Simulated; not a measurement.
# Simulated STM of Au(100)-(3x1)-Te, hollow site, part 3 of 3

Aim: Tersoff-Hamann images and vacuum spectra of Au(100)-(3x1)-Te, hollow site.

Plane-wave DFT, LDA, built-in PAW (the session's first sound run).

So far, work function, upper face (eV): step 2 (relaxation) 4.53; step 3 (band densities for the images) 4.55.

### Step 4. The same run with other settings

Level of this step: plane-wave DFT, LDA, built-in PAW; Tersoff-Hamann images.

A run with a changed input: it repeats the earlier run that gave the images with kpoints.mp_grid.grid from [8, 20, 1] to [2, 5, 1]; its output block differs too.

input.yaml

```yaml
crystal:
  lattice:
    - [8.6549870017, 0.0, 0.0]
    - [0.0, 2.8849956672, 0.0]
    - [0.0, 0.0, 25.0295297851]
  atoms:
    - { symbol: Au, position: [0.1666666667, 0.5, 0.3395988687] }
    - { symbol: Au, position: [0.5000000017, 0.5, 0.3395988687] }
    - { symbol: Au, position: [0.8333333317, 0.5, 0.3395988687] }
    - { symbol: Au, position: [1.7e-09, 0.0, 0.4211025972] }
    - { symbol: Au, position: [0.3333333317, 0.0, 0.4211025972] }
    - { symbol: Au, position: [0.6666666667, 0.0, 0.4211025972] }
    - { symbol: Au, position: [0.1666666667, 0.5, 0.5015807716] }
    - { symbol: Au, position: [0.4965629689, 0.5, 0.5001396245] }
    - { symbol: Au, position: [0.8367703644, 0.5, 0.5001396245] }
    - { symbol: Au, position: [-0.0163502032, 0.0, 0.5827053312] }
    - { symbol: Au, position: [0.3496835365, 0.0, 0.5827053312] }
    - { symbol: Au, position: [0.6666666667, 0.0, 0.5776050568] }
    - { symbol: Te, position: [0.1666666667, 0.5, 0.6565474811] }
kpoints:
  mp_grid: { grid: [2, 5, 1] }
hamiltonian:
  xc: lda
scf:
  occupations: { method: fermi_dirac, width: 0.05 }
  convergence: { dr2_threshold: 1.0e-09 }
  n_extra_bands: 26
efield:
  axis: 3
  dipole_correction: true
  ramp_position: 0.97
  ramp_width: 0.06
output:
  band_densities: [{ e_range: [-0.7, 0] }, { e_range: [0, 0.7] }]
  write_potential: true
  write_density: true
  volumetric_format: npy
```

On the command line:

```console
> dft run input.yaml --threads 4 --pin off --max-ram 6144MiB --backend cpu --events-out ev --progress --plain --runs-dir out
```

Numbers of over 12 decimals in the logs are rounded to 6 here.

The program printed:

```text
[...]
Crystal: 13 atoms, lattice volume = 624.977 Å³
Basis set: ecut = 420 eV, 12215 PW (Γ)
Bands: 148, of which v1, the nominal top of the filled ones, is band 122 counted from 1 (121 counted from 0)
Symmetry: 4 space group operations
[...]
k-points: 6 of 10
[...]
SCF iter   1: F=—  HF=-161203.013693 eV  |F-HF|=—  |Δ(HF+E_count)|=         —  Δρ=6.63e-3  dr2=3.72e0  ethr=1.77e-3  p=0.046 e·Å  D=1.33e-2 V/Å  ΔV_dip=-0.33 eV  dr2_dipole=1.86e0  V_vac-E_F(+/−)=4.73/5.07 eV  ⟨swp⟩=8.2  Hψ=3942  notcnv=0  defer=52
[...]
SCF iter  13: F=-161202.785508 eV  HF=-161202.785508 eV  |F-HF|=4.95e-10  |Δ(HF+E_count)|=   3.38e-9  Δρ=2.38e-7  dr2=4.92e-10  ethr=1.00e-12  p=0.151 e·Å  D=4.36e-2 V/Å  ΔV_dip=-1.09 eV  dr2_dipole=4.42e-12  V_vac-E_F(+/−)=4.55/5.64 eV  ⟨swp⟩=17.3  Hψ=3996  notcnv=0
SCF 1 converged in 13 iterations: F = -161202.785508 eV  dr2 = 4.92e-10
[...]
SCF converged after 13 iterations
Free energy (F): -161202.785508 eV
[...]
Internal energy: -161202.731732 eV  (E = F + TS)
E sigma→0 (E₀):  -161202.758620 eV
Entropy (-TS):   -0.053776 eV (-4.137 meV/atom)
Fermi energy:    3.876286 eV
Dipole field:    D = 0.043637 V/Å  (p = 0.150714 e·Å, saw-weighted, corrected)
Work function:   Φ+ = 4.5505 eV   Φ− = 5.6427 eV
[...]
--- Band table (eV; the first three rows and the last of 6) ---
  k-point 0: bands = [... 118 lower, 2.1999, 2.2461, 2.3020, 2.3312, 2.4373, 3.4220, 3.8795, 4.8040, ... 22 higher]
  k-point 1: bands = [... 118 lower, 2.2035, 2.3008, 2.6542, 3.2039, 3.7413, 3.9407, 4.6675, 4.8770, ... 22 higher]
  k-point 2: bands = [... 118 lower, 3.0462, 3.5311, 3.6833, 4.6381, 5.1438, 5.3708, 5.8938, 6.2246, ... 22 higher]
  k-point 5: bands = [... 118 lower, 3.0364, 3.7607, 4.1910, 5.1719, 5.3959, 5.8244, 5.9042, 6.2829, ... 22 higher]
--- Band densities, each state counted as filled ---
  window                                       electrons  max residual (eV)  cut levels
  e_range: [-0.7, 0]                            3.400000             1.5e-6           0
  e_range: [0, 0.7]                             2.200000             2.9e-5           0
```

Run time: 19 s. Hardware: 4 threads of Arm Neoverse V2, shared host; peak memory 2.2 GiB; 75 s of CPU time.

| quantity | this run | earlier run | difference |
| --- | --- | --- | --- |
| work function, upper face (eV) | 4.550 | 4.550 | 9.5e-4 |
| work function, lower face (eV) | 5.643 | 5.519 | 0.12 |
| dipole along the normal (e·Å) | 0.1507 | 0.1338 | 0.017 |
| decay constant at -0.7 V (Å⁻¹) | 1.251 | 1.264 | -0.013 |
| decay constant at +0.7 V (Å⁻¹) | 1.215 | 1.188 | 0.027 |

What moves beyond 0.01 in its unit (for the dipole 0.5 % and 5e-5 e·Å): dipole along the normal (+0.0169 e·Å), work function, lower face (+0.124 eV), decay constant at +0.7 V (+0.0267 Å⁻¹) and decay constant at -0.7 V (-0.0129 Å⁻¹).

The change shows in the results, which are not taken further.

### Step 5. A changed input

This step: plane-wave DFT, LDA, built-in PAW; Tersoff-Hamann images, but for the change named below.

Another changed input: it repeats the earlier run that gave the images with scf.convergence.dr2_threshold from 1e-09 to 1e-08 and hamiltonian.dispersion to d3bj; its output block differs too.

Edit input.yaml of step 4 so:

```diff
@@ -20,8 +20,9 @@
 kpoints:
-  mp_grid: { grid: [2, 5, 1] }
+  mp_grid: { grid: [8, 20, 1] }
 hamiltonian:
   xc: lda
+  dispersion: d3bj
 scf:
   occupations: { method: fermi_dirac, width: 0.05 }
-  convergence: { dr2_threshold: 1.0e-09 }
+  convergence: { dr2_threshold: 1.0e-08 }
   n_extra_bands: 26
```

The program printed:

```text
Warning: the engine holds no damping parameters fitted to this dispersion correction and functional, so the run takes those fitted to pbe (hamiltonian.dispersion, under Limitations)
[...]
Crystal: 13 atoms, lattice volume = 624.977 Å³
Basis set: ecut = 420 eV, 12215 PW (Γ)
Bands: 148, of which v1, the nominal top of the filled ones, is band 122 counted from 1 (121 counted from 0)
Symmetry: 4 space group operations
[...]
k-points: 55 of 160
[...]
SCF iter   1: F=—  HF=-161209.517031 eV  |F-HF|=—  |Δ(HF+E_count)|=         —  Δρ=5.54e-3  dr2=1.66e0  ethr=1.77e-3  p=0.046 e·Å  D=1.33e-2 V/Å  ΔV_dip=-0.33 eV  dr2_dipole=7.80e-1  V_vac-E_F(+/−)=4.69/5.02 eV  ⟨swp⟩=8.2  Hψ=36715  notcnv=0  defer=486
[...]
SCF iter   9: F=-161209.409858 eV  HF=-161209.409858 eV  |F-HF|=1.30e-8  |Δ(HF+E_count)|=   8.85e-9  Δρ=5.01e-7  dr2=1.36e-9  ethr=4.10e-12  p=0.134 e·Å  D=3.87e-2 V/Å  ΔV_dip=-0.97 eV  dr2_dipole=8.65e-13  V_vac-E_F(+/−)=4.55/5.52 eV  ⟨swp⟩=18.0  Hψ=36687  notcnv=0
SCF 1 converged in 9 iterations: F = -161209.409858 eV  dr2 = 1.36e-9
[...]
SCF converged after 9 iterations
Free energy (F): -161209.409858 eV
[...]
Internal energy: -161209.378567 eV  (E = F + TS)
E sigma→0 (E₀):  -161209.394213 eV
Entropy (-TS):   -0.031291 eV (-2.407 meV/atom)
Fermi energy:    3.954108 eV
Dipole field:    D = 0.038732 V/Å  (p = 0.133773 e·Å, saw-weighted, corrected)
Work function:   Φ+ = 4.5495 eV   Φ− = 5.5190 eV
[...]
--- Band table (eV; the first three rows and the last of 55) ---
  k-point 0: bands = [... 118 lower, 2.1096, 2.1682, 2.2439, 2.2979, 2.4315, 3.3958, 3.8506, 4.7628, ... 22 higher]
  k-point 1: bands = [... 118 lower, 2.1278, 2.1385, 2.1917, 2.3355, 2.6084, 3.5138, 3.9482, 4.8953, ... 22 higher]
  k-point 2: bands = [... 118 lower, 2.0704, 2.1776, 2.2377, 2.4854, 2.9523, 3.8090, 4.1944, 5.1968, ... 22 higher]
  k-point 54: bands = [... 118 lower, 4.1601, 4.3689, 4.4669, 5.1210, 5.1321, 5.4033, 5.9272, 5.9809, ... 22 higher]
--- Band densities, each state counted as filled ---
  window                                       electrons  max residual (eV)  cut levels
  e_range: [-0.7, 0]                            2.625000             6.8e-6           0
  e_range: [0, 0.7]                             2.912500             2.1e-4           0
```

Run time: 3 min. Hardware: 4 threads; peak memory 5.5 GiB.

Numbers from this step:

```
energy at zero smearing        : -161209.3942 eV
step between the vacuum levels : -0.9694 eV
```

| quantity | this run | earlier run | difference |
| --- | --- | --- | --- |
| work function, upper face (eV) | 4.550 | 4.550 | 1.3e-5 |
| work function, lower face (eV) | 5.519 | 5.519 | -2.9e-5 |
| dipole along the normal (e·Å) | 0.1338 | 0.1338 | -5.8e-6 |
| decay constant at -0.7 V (Å⁻¹) | 1.264 | 1.264 | 1.6e-6 |
| decay constant at +0.7 V (Å⁻¹) | 1.188 | 1.188 | 3.3e-5 |

Nothing in the table moves by 0.01 in its unit (for the dipole 0.5 % and 5e-5 e·Å). The run took 9 SCF cycles against 10.

### Step 6. Summary of results

* work function: 4.55 eV
* filled states, sample bias -0.2 V, setpoint the mean density at 4 Å: corrugation 1.8 Å, highest over Te
* filled states, sample bias -0.7 V, setpoint the mean density at 4 Å: corrugation 1.9 Å, highest over Te
* filled states, sample bias -1.5 V, setpoint the mean density at 4 Å: corrugation 2.0 Å, highest over Te
* empty states, sample bias +0.2 V, setpoint the mean density at 4 Å: corrugation 1.5 Å, highest over Te
* empty states, sample bias +0.7 V, setpoint the mean density at 4 Å: corrugation 1.6 Å, highest over Te
* empty states, sample bias +1.5 V, setpoint the mean density at 4 Å: corrugation 1.9 Å, highest over Te

In words: The bright spots lie over Te in the filled states and over Te in the empty states, with corrugations from 1.5 to 2.0 Å. Between 3 and 5 Å the density falls as exp(−2κz) with κ from 1.08 to 1.30 Å⁻¹, so the current drops by a factor of 8.7 to 13 per ångström. The Tersoff-Hamann model takes an s-wave tip and leaves out forces between tip and sample. Images nearer than 3 Å are at the edge of what it can describe. The in-plane cell was held at the value typed in, not relaxed. Spin-orbit coupling is left out, which matters for the bands of elements this heavy.

[Logs are printed without paths, hosts, clocks, repeated set-up lines and the standing remarks that a program may print on its own settings, such as how far it seeks lower states.]

[Hosts, paths, dates, database ids (printed as entryN), source tags and the programs' standing remarks are cut or masked in the printed files.]
